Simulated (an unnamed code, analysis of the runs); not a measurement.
# Scatterers in a linear Se chain, part 3 of 5

Wanted: T(E), conductance and thermopower of the chain with each of a few defects.

unnamed code; DFT LDA, plane waves, PAW; relaxation of a chain's period (the session's first sound run).

So far, transmission at the energy nearest the Fermi level, one spin: step 4 (the open system, 14 atoms, defect one atom moved sideways …) 2.97. Also channels at the energy nearest the Fermi level, one spin: step 3 (the perfect wire) 3.

**6. Relaxation of the scattering region, 16 atoms, defect HH set into the chain**

This step: DFT LDA, plane waves, PAW; relaxation of a junction in a chain, ends held (unnamed code).

System of this step: linear Se chain, HH set into the chain. The cell holds 16 atoms: 14 Se and 2 H. Its edges and angles: a = 7.500 Å, b = 7.500 Å, c = 34.187 Å, α = 90.0°, β = 90.0°, γ = 90.0°. Regions: held atoms, 7 atoms (7 Se); free atoms, 9 atoms (7 Se and 2 H). Vacuum lies along a and b. The structure's axis is c.

9 atoms at the defect are free to relax, while 7 stay where the perfect chain has them, so that the ends still repeat as a lead.

input.yaml

```yaml
crystal:
  lattice:
    - [7.5, 0.0, 0.0]
    - [0.0, 7.5, 0.0]
    - [0.0, 0.0, 34.1871899415]
  atoms:
    - { symbol: Se, position: [0.5, 0.5, 0.0] }
    - { symbol: Se, position: [0.5, 0.5, 0.068321727] }
    - { symbol: Se, position: [0.5, 0.5, 0.136643454] }
    - { symbol: Se, position: [0.5, 0.5, 0.204965181] }
    - { symbol: Se, position: [0.5, 0.5, 0.273286907] }
    - { symbol: Se, position: [0.5, 0.5, 0.341608634] }
    - { symbol: Se, position: [0.5, 0.5, 0.409930361] }
    - { symbol: Se, position: [0.5, 0.5, 0.478252088] }
    - { symbol: Se, position: [0.5, 0.5, 0.590069639] }
    - { symbol: Se, position: [0.5, 0.5, 0.658391366] }
    - { symbol: Se, position: [0.5, 0.5, 0.726713093] }
    - { symbol: Se, position: [0.5, 0.5, 0.795034819] }
    - { symbol: Se, position: [0.5, 0.5, 0.863356546] }
    - { symbol: Se, position: [0.5, 0.5, 0.931678273] }
    - { symbol: H, position: [0.5, 0.5, 0.520212249] }
    - { symbol: H, position: [0.5, 0.5, 0.545075363] }
kpoints:
  mp_grid: { grid: [1, 1, 2] }
scf:
  occupations: { method: fermi_dirac, width: 0.05 }
hamiltonian:
  xc: lda
relax:
  constraints: [{ sites: [0, 1, 2, 3, 11, 12, 13] }]
  f_tol: 0.03
  max_steps: 40
```

On the command line:

```sh
> dft run input.yaml --threads 4 --pin off --max-ram 8192MiB --backend cpu --events-out ev --progress --plain --runs-dir out
```

Numbers of over 12 decimals in the logs are rounded to 6 here.

The log of the run:

```text
[...]
Crystal: 16 atoms, lattice volume = 1923.029 Å³
Basis set: ecut = 420 eV, 37611 PW (Γ)
Bands: 136, of which v1, the nominal top of the filled ones, is band 113 counted from 1 (112 counted from 0)
Symmetry: 8 space group operations
[...]
k-points: 2
[...]
SCF iter   1: F=—  HF=-75383.161700 eV  |F-HF|=—  |Δ(HF+E_count)|=         —  Δρ=6.24e-3  dr2=7.81e0  ethr=1.77e-3  ⟨swp⟩=6.0  Hψ=1087  notcnv=0  defer=2
[...]
SCF iter   8: F=-75382.843657 eV  HF=-75382.843658 eV  |F-HF|=9.84e-7  |Δ(HF+E_count)|=   1.16e-5  Δρ=7.14e-6  dr2=2.88e-6  ethr=9.96e-9  ⟨swp⟩=4.0  Hψ=961  notcnv=0
SCF 1 converged in 8 iterations: F = -75382.843657 eV  dr2 = 2.88e-6
[...]
relax step   1: F+E_penalty+E_count = -75382.84365656 eV  Δ(F+E_penalty+E_count) = +0.000e0 eV  max|allowed force component| = 3.528e0 eV/Å  Δτ_max = 0.0000 Å  (8 SCF iters, dr2 threshold 2.25e-5 eV, accepted)
[...]
SCF iter   6: F=-75383.364507 eV  HF=-75383.364514 eV  |F-HF|=7.20e-6  |Δ(HF+E_count)|=   1.08e-5  Δρ=1.37e-5  dr2=9.94e-6  ethr=4.42e-8  ⟨swp⟩=3.0  Hψ=840  notcnv=0
SCF 2 converged in 6 iterations: F = -75383.364507 eV  dr2 = 9.94e-6
[...]
relax step   2: F+E_penalty+E_count = -75383.36450675 eV  Δ(F+E_penalty+E_count) = -5.209e-1 eV  max|allowed force component| = 1.336e0 eV/Å  Δτ_max = 0.1469 Å  (6 SCF iters, dr2 threshold 1.00e-4 eV, accepted)
SCF iter   1: F=—  HF=-75383.443136 eV  |F-HF|=—  |Δ(HF+E_count)|=         —  Δρ=1.02e-3  dr2=1.51e-1  ethr=1.22e-4  ⟨swp⟩=3.5  Hψ=508  notcnv=0  defer=16
[...]
SCF iter   6: F=-75383.436736 eV  HF=-75383.436747 eV  |F-HF|=1.09e-5  |Δ(HF+E_count)|=   1.05e-5  Δρ=1.32e-5  dr2=1.26e-5  ethr=4.42e-8  ⟨swp⟩=2.0  Hψ=823  notcnv=0
SCF 3 converged in 6 iterations: F = -75383.436736 eV  dr2 = 1.26e-5
[...]
relax step   3: F+E_penalty+E_count = -75383.43673599 eV  Δ(F+E_penalty+E_count) = -7.223e-2 eV  max|allowed force component| = 7.435e-1 eV/Å  Δτ_max = 0.0537 Å  (6 SCF iters, dr2 threshold 1.00e-4 eV, accepted)
[...]
relax step   4: F+E_penalty+E_count = -75383.48808219 eV  Δ(F+E_penalty+E_count) = -5.135e-2 eV  max|allowed force component| = 4.167e-1 eV/Å  Δτ_max = 0.0464 Å  (6 SCF iters, dr2 threshold 7.93e-5 eV, accepted)
[...]
relax step   5: F+E_penalty+E_count = -75383.50516040 eV  Δ(F+E_penalty+E_count) = -1.708e-2 eV  max|allowed force component| = 2.619e-1 eV/Å  Δτ_max = 0.0393 Å  (6 SCF iters, dr2 threshold 5.38e-5 eV, accepted)
[...]
relax step   6: F+E_penalty+E_count = -75383.50849263 eV  Δ(F+E_penalty+E_count) = -3.332e-3 eV  max|allowed force component| = 7.619e-2 eV/Å  Δτ_max = 0.0204 Å  (6 SCF iters, dr2 threshold 2.15e-5 eV, accepted)
SCF iter   1: F=—  HF=-75383.509591 eV  |F-HF|=—  |Δ(HF+E_count)|=         —  Δρ=1.38e-4  dr2=2.53e-3  ethr=2.90e-5  ⟨swp⟩=2.0  Hψ=446  notcnv=0  defer=16
[...]
SCF iter   7: F=-75383.509091 eV  HF=-75383.509091 eV  |F-HF|=2.10e-8  |Δ(HF+E_count)|=   8.69e-9  Δρ=5.64e-7  dr2=2.41e-8  ethr=4.42e-11  ⟨swp⟩=4.0  Hψ=779  notcnv=0
SCF 7 converged in 7 iterations: F = -75383.509091 eV  dr2 = 2.41e-8
relax step   7: F+E_penalty+E_count = -75383.50909085 eV  Δ(F+E_penalty+E_count) = -5.982e-4 eV  max|allowed force component| = 1.692e-2 eV/Å  Δτ_max = 0.0063 Å  (7 SCF iters, accepted)
SCF converged after 7 iterations
Free energy (F): -75383.509091 eV
[...]
Internal energy: -75383.399970 eV  (E = F + TS)
E sigma→0 (E₀):  -75383.454530 eV
Entropy (-TS):   -0.109121 eV (-6.820 meV/atom)
Fermi energy:    -3.107513 eV
[...]
--- Forces (eV/Å), atoms counted from 1 ---
  atom   1  Se    -0.00000000     0.00000000     0.09856771
  atom   2  Se    -0.00000000     0.00000000    -0.10337462
  atom   3  Se    -0.00000000     0.00000000    -0.17288126
  atom   4  Se     0.00000000     0.00000000    -0.62262810
  atom   5  Se     0.00000000     0.00000000     0.00244173
  atom   6  Se     0.00000000     0.00000000    -0.00127884
  atom   7  Se     0.00000000     0.00000000    -0.00008055
  atom   8  Se     0.00000000     0.00000000    -0.00245204
  atom   9  Se     0.00000000     0.00000000     0.00288653
  atom  10  Se     0.00000000     0.00000000     0.00147593
  atom  11  Se    -0.00000000     0.00000000    -0.00170175
  atom  12  Se    -0.00000000     0.00000000     0.34450627
  atom  13  Se     0.00000000     0.00000000     0.36820963
  atom  14  Se     0.00000000     0.00000000     0.08837210
  atom  15  H      0.00000000     0.00000000     0.01486021
  atom  16  H      0.00000000     0.00000000    -0.01691628
  max |Σ_I F_I| component: 6.66e-6 eV/Å
--- Relaxed structure (7 steps of the walk, 7 accepted, 0 SCFs on fresh bases) ---
  F+E_penalty+E_count = -75383.50909085 eV   max|allowed force component| = 1.692e-2 eV/Å
  atoms:
    - { symbol: Se, position: [0.5, 0.5, 0.0] }
    - { symbol: Se, position: [0.5, 0.5, 0.068321727] }
    - { symbol: Se, position: [0.5, 0.5, 0.136643454] }
    - { symbol: Se, position: [0.5, 0.5, 0.204965181] }
    - { symbol: Se, position: [0.5, 0.5, 0.272143] }
    - { symbol: Se, position: [0.5, 0.5, 0.338267] }
    - { symbol: Se, position: [0.5, 0.5, 0.404651] }
    - { symbol: Se, position: [0.5, 0.5, 0.470224] }
    - { symbol: Se, position: [0.5, 0.5, 0.597173] }
    - { symbol: Se, position: [0.5, 0.5, 0.662684] }
    - { symbol: Se, position: [0.5, 0.5, 0.729132] }
    - { symbol: Se, position: [0.5, 0.5, 0.795034819] }
    - { symbol: Se, position: [0.5, 0.5, 0.863356546] }
    - { symbol: Se, position: [0.5, 0.5, 0.931678273] }
    - { symbol: H, position: [0.5, 0.5, 0.521361] }
    - { symbol: H, position: [0.5, 0.5, 0.545990] }
```

Wall time 45 s (4 threads of Arm Neoverse V1, shared host); peak memory 2.5 GiB.

Relaxation path:

```csv
step,energy less that of the first step (eV),largest force component (eV/Å)
1,0.0000,3.5276
2,-0.5209,1.3363
3,-0.5931,0.7435
4,-0.6444,0.4167
5,-0.6615,0.2619
6,-0.6648,0.0762
7,-0.6654,0.0169
```

Forces are held to the 8 operations that the run works with; a distortion that breaks them can't arise in this run.

The atoms that moved most (Å):

```csv
atom,dx,dy,dz,length
Se8,0.000,0.000,-0.274,0.274
Se9,0.000,0.000,0.243,0.243
Se7,0.000,0.000,-0.180,0.180
Se10,0.000,0.000,0.147,0.147
Se6,0.000,0.000,-0.114,0.114
Se11,0.000,0.000,0.083,0.083
H15,0.000,0.000,0.039,0.039
Se5,0.000,0.000,-0.039,0.039
```

The relaxed structure:

```cif
data_structure
_symmetry_space_group_name_H-M 'P 1'
_symmetry_Int_Tables_number 1
_cell_length_a 7.5000
_cell_length_b 7.5000
_cell_length_c 34.1872
_cell_angle_alpha 90.000
_cell_angle_beta 90.000
_cell_angle_gamma 90.000
_cell_volume 1923.03
loop_
_atom_site_label
_atom_site_type_symbol
_atom_site_fract_x
_atom_site_fract_y
_atom_site_fract_z
_atom_site_occupancy
Se1 Se 0.50000 0.50000 0.00000 1
Se2 Se 0.50000 0.50000 0.06832 1
Se3 Se 0.50000 0.50000 0.13664 1
Se4 Se 0.50000 0.50000 0.20497 1
Se5 Se 0.50000 0.50000 0.27214 1
Se6 Se 0.50000 0.50000 0.33827 1
Se7 Se 0.50000 0.50000 0.40465 1
Se8 Se 0.50000 0.50000 0.47022 1
Se9 Se 0.50000 0.50000 0.59717 1
Se10 Se 0.50000 0.50000 0.66268 1
Se11 Se 0.50000 0.50000 0.72913 1
Se12 Se 0.50000 0.50000 0.79503 1
Se13 Se 0.50000 0.50000 0.86336 1
Se14 Se 0.50000 0.50000 0.93168 1
H15 H 0.50000 0.50000 0.52136 1
H16 H 0.50000 0.50000 0.54599 1
```

Numbers from this step:

- energy at zero smearing: -75383.4545 eV

The largest force component on a free atom ends at 0.017 eV/Å, under the limit of 0.03. The first H ends nearest to Se at 1.75 Å.

**7. Transmission between the leads, 16 atoms, defect HH set into the chain**

This step: DFT LDA, plane waves, PAW; transmission of a junction in a chain (unnamed code).

The transmission is computed for this geometry in the same way.

input.yaml

```yaml
crystal:
  lattice:
    - [7.5, 0.0, 0.0]
    - [0.0, 7.5, 0.0]
    - [0.0, 0.0, 34.1871899415]
  atoms:
    - { symbol: Se, position: [0.5, 0.5, 0.0] }
    - { symbol: Se, position: [0.5, 0.5, 0.068321727] }
    - { symbol: Se, position: [0.5, 0.5, 0.136643454] }
    - { symbol: Se, position: [0.5, 0.5, 0.204965181] }
    - { symbol: Se, position: [0.5, 0.5, 0.2721430205] }
    - { symbol: Se, position: [0.5, 0.5, 0.338266772] }
    - { symbol: Se, position: [0.5, 0.5, 0.4046512973] }
    - { symbol: Se, position: [0.5, 0.5, 0.4702235482] }
    - { symbol: Se, position: [0.5, 0.5, 0.5971729852] }
    - { symbol: Se, position: [0.5, 0.5, 0.6626842002] }
    - { symbol: Se, position: [0.5, 0.5, 0.7291316281] }
    - { symbol: Se, position: [0.5, 0.5, 0.795034819] }
    - { symbol: Se, position: [0.5, 0.5, 0.863356546] }
    - { symbol: Se, position: [0.5, 0.5, 0.931678273] }
    - { symbol: H, position: [0.5, 0.5, 0.5213608252] }
    - { symbol: H, position: [0.5, 0.5, 0.5459895743] }
kpoints:
  mp_grid: { grid: [1, 1, 4] }
scf:
  occupations: { method: fermi_dirac, width: 0.05 }
hamiltonian:
  xc: lda
output:
  transmission:
    e_range: [-2, 2]
    de: 0.035
    kmesh: [1, 1]
    reduced_basis: true
    leads: [[13, 0]]
  dos: { projected: true, e_range: [-4, 3] }
  write_potential: true
  write_density: true
  volumetric_format: npy
```

The log of the run:

```text
[...]
Crystal: 16 atoms, lattice volume = 1923.029 Å³
Basis set: ecut = 420 eV, 37611 PW (Γ)
Bands: 136, of which v1, the nominal top of the filled ones, is band 113 counted from 1 (112 counted from 0)
Symmetry: 8 space group operations
[...]
k-points: 3 of 4 (time reversal used)
[...]
SCF iter   1: F=—  HF=-75383.671447 eV  |F-HF|=—  |Δ(HF+E_count)|=         —  Δρ=5.52e-3  dr2=5.14e0  ethr=1.77e-3  ⟨swp⟩=6.0  Hψ=1561  notcnv=0  defer=9
[...]
SCF iter  12: F=-75383.415886 eV  HF=-75383.415886 eV  |F-HF|=7.90e-8  |Δ(HF+E_count)|=   5.84e-8  Δρ=1.25e-6  dr2=9.50e-8  ethr=4.42e-11  ⟨swp⟩=11.0  Hψ=1443  notcnv=0
SCF 1 converged in 12 iterations: F = -75383.415886 eV  dr2 = 9.50e-8
[...]
transmission: 43 of 258 steps passed
transmission: 86 of 258 steps passed
[...]
transmission: 258 of 258 steps passed
[...]
SCF converged after 12 iterations
Free energy (F): -75383.415886 eV
[...]
Internal energy: -75383.267952 eV  (E = F + TS)
E sigma→0 (E₀):  -75383.341919 eV
Entropy (-TS):   -0.147934 eV (-9.246 meV/atom)
Fermi energy:    -3.122933 eV
[...]
--- Band table (eV) ---
  k-point 0: bands = [... 109 lower, -3.5942, -3.5942, -3.1878, -3.1878, -2.7479, -2.7121, -2.7121, -2.3552, ... 19 higher]
  k-point 1: bands = [... 109 lower, -3.6186, -3.6186, -3.1999, -3.1595, -3.1595, -2.7372, -2.7372, -2.3374, ... 19 higher]
  k-point 2: bands = [... 109 lower, -3.6674, -3.6423, -3.6423, -3.1308, -3.1308, -2.7632, -2.7632, -2.3200, ... 19 higher]
--- Transmission ---
  basis      : 497 plane waves across, 43 finite elements along
  points     : 1, standing for a mesh of 1 x 1
[...]
filled         : 18.1 meV under the level at which it is neutral
    channels       : 3.000000e0 a spin
[...]
junction   : crystal 0 to crystal 0, 0.47 to 32.32 Å
    transmission   : 8.675415e-1 a spin
[...]
conductance    : 1.1947e14 S/m² at 300 K (1.1946e14 on every other energy)
[...]
resistance     : 5.9506e-3 Ω µm² beyond half of each lead's own
```

It took 57 s on 4 threads; peak memory 2.9 GiB; 3.6 min of CPU time.

This step gave:

```yaml
energy_at_zero_smearing: -75383.3419 eV
transmission_at_the_energy_nearest_the_fermi_level_one_spin: 0.8675
step_of_the_lead_s_hamiltonian: 42 meV
conductance_of_the_junction: 0.8673 G₀
```

The transmission, one spin by energy, zero at the Fermi level:

energy (eV), transmission, one spin and a bar from the least value:
```
   -2.000      0.916 ###########################
   -1.790      0.909 ##########################
   -1.615      0.901 ########################
   -1.405      0.891 #######################
   -1.195      0.881 #####################
   -0.985      0.872 ###################
   -0.810      0.866 ##################
   -0.600      0.862 ##################
   -0.390      0.862 ##################
   -0.215      0.864 ##################
   -0.005      0.868 ###################
    0.205      0.861 ##################
    0.415      0.839 ##############
    0.590      0.819 ###########
    0.800      0.808 #########
    1.010      0.934 ##############################
    1.185      0.757 
    1.395      0.758 
    1.605      0.760 #
    1.815      0.765 #
```

Table of open channels of the lead, one spin by energy, zero at the Fermi level:

```csv
energy (eV),"open channels of the lead, one spin"
-2.00,3
-1.90,3
-1.79,3
-1.69,3
-1.58,3
-1.48,3
-1.37,3
-1.23,3
-1.12,3
-1.02,3
-0.92,3
-0.81,3
-0.70,3
-0.60,3
-0.49,3
-0.39,3
-0.28,3
-0.18,3
-0.07,3
-0.01,3
0.07,3
0.17,3
0.28,3
0.38,3
0.48,3
0.59,3
0.69,3
0.80,3
0.91,3
1.01,3
1.11,1
1.22,1
1.36,1
1.47,1
1.57,1
1.68,1
1.78,1
1.89,1
1.99,1
```

Projected DOS an atom over height of the atomic layer and energy from the Fermi level. Layers: Se Se Se Se Se Se Se Se H H Se Se Se Se Se Se (hydrogen named only where alone); broadened by a Gaussian of 0.15 eV, since few k-points sample the long cell.

Ten even steps from '_' (0.01 states/eV) to '@' (3.58 states/eV), each cell a mean:
```
________________________________
::::::::::....________....::::::
::::--====--::..____..::--====--
........::::::..____..::::::....
----..____::--::____::--::..__::
....::::__..::--____--::..__::::
....::--..__::--____--::____--::
::::__::::__..--____--..__::::__
::::__..::__..--____--..__::..__
....--__::..__--____--__..::__--
....::__::..__::____--__..::__--
::::..::..--__--____--__--..--..
::::..::__::__::____::__::__--..
::::..--__--__--____::__::__--..
..::::........::____::........::
::::--..--..::::____----..==..--
----::--==__==::____--==__====::
==--==++::__==::____..--__::++++
****++--..::--..____..--::..--++
::::::::++@@**..____..##@@++::::
______..--++--..____..--++::..__
________________________________
```
Columns: height of the atomic layer (Å) from 0 to 31.9 (not evenly spaced); rows upwards: energy from the Fermi level (eV) from -3.98 to 1.47.

The conductance is 0.867 G₀, with 3 channels a spin open in the lead. The lead's Hamiltonian steps by 42.0 meV, which the program calls too much for a lead.

**8. Conductance and thermopower from T(E), 16 atoms**

This step: Landauer integrals over the computed T(E), interpolated linearly between its energies (analysis of the runs above).

Numbers from this step:

| Quantity | Value |
| --- | --- |
| conductance at 300 K, interpolated from T(E) | 0.8673 G₀ |
| thermopower at 300 K | 0.01710 μV/K |
| Lorenz number over L0 | 0.9985 |

T(E) held rigid; rough near sharp steps of T(E). Table of conductance at 300 K by shift of the leads' level:

```csv
shift of the leads' level (eV),conductance at 300 K (G₀)
-1.6,0.900
-1.4,0.891
-1.2,0.881
-1.0,0.872
-0.8,0.866
-0.6,0.862
-0.4,0.862
-0.2,0.865
0.0,0.867
0.2,0.861
0.4,0.841
0.6,0.819
0.8,0.810
1.0,0.848
1.2,0.757
1.4,0.758
1.6,0.760
```

T(E) held rigid; rough near sharp steps of T(E). Thermopower at 300 K against shift of the leads' level:

```csv
shift of the leads' level (eV),thermopower at 300 K (μV/K)
-1.65,0.363
-1.55,0.387
-1.45,0.402
-1.40,0.406
-1.30,0.405
-1.20,0.391
-1.10,0.364
-1.05,0.346
-0.95,0.302
-0.85,0.248
-0.75,0.187
-0.65,0.119
-0.60,0.0837
-0.50,0.0104
-0.40,-0.0622
-0.30,-0.124
-0.20,-0.153
-0.15,-0.146
-0.05,-0.0642
0.05,0.127
0.15,0.415
0.20,0.576
0.30,0.865
0.40,1.03
0.50,1.01
0.60,0.816
0.65,0.658
0.75,0.152
0.85,-1.10
0.95,-2.63
1.05,8.19
1.10,3.67
1.20,0.171
1.30,-0.0389
1.40,-0.0860
1.45,-0.108
1.55,-0.153
1.65,-0.198
```

The two levels move by half the bias each and T(E) is held rigid. The current from the zero-bias T(E) by bias:

```csv
bias (V),current from the zero-bias T(E) (μA)
0.000,0
0.100,6.72
0.200,13.4
0.300,20.1
0.400,26.8
0.500,33.5
0.600,40.2
0.700,46.8
0.800,53.4
0.900,60.0
1.000,66.6
1.100,73.1
1.200,79.6
1.300,86.1
1.400,92.6
1.500,99.1
1.600,106
1.700,112
1.800,119
1.900,125
2.000,132
```

The thermopower is 0.0171 μV/K. The Lorenz ratio is 1.00, where the Wiedemann-Franz law gives 1. Moving the level by up to 0.1 eV either way gives -0.12 to 0.26 μV/K.

(Continued in part 4 of 5.)

[Logs are printed without paths, hosts, clocks, repeated set-up lines and the standing remarks that a program may print on its own settings, such as how far it seeks lower states.]

[Hosts, paths, dates, database ids (printed as entryN), source tags and the programs' standing remarks are cut or masked in the printed files.]
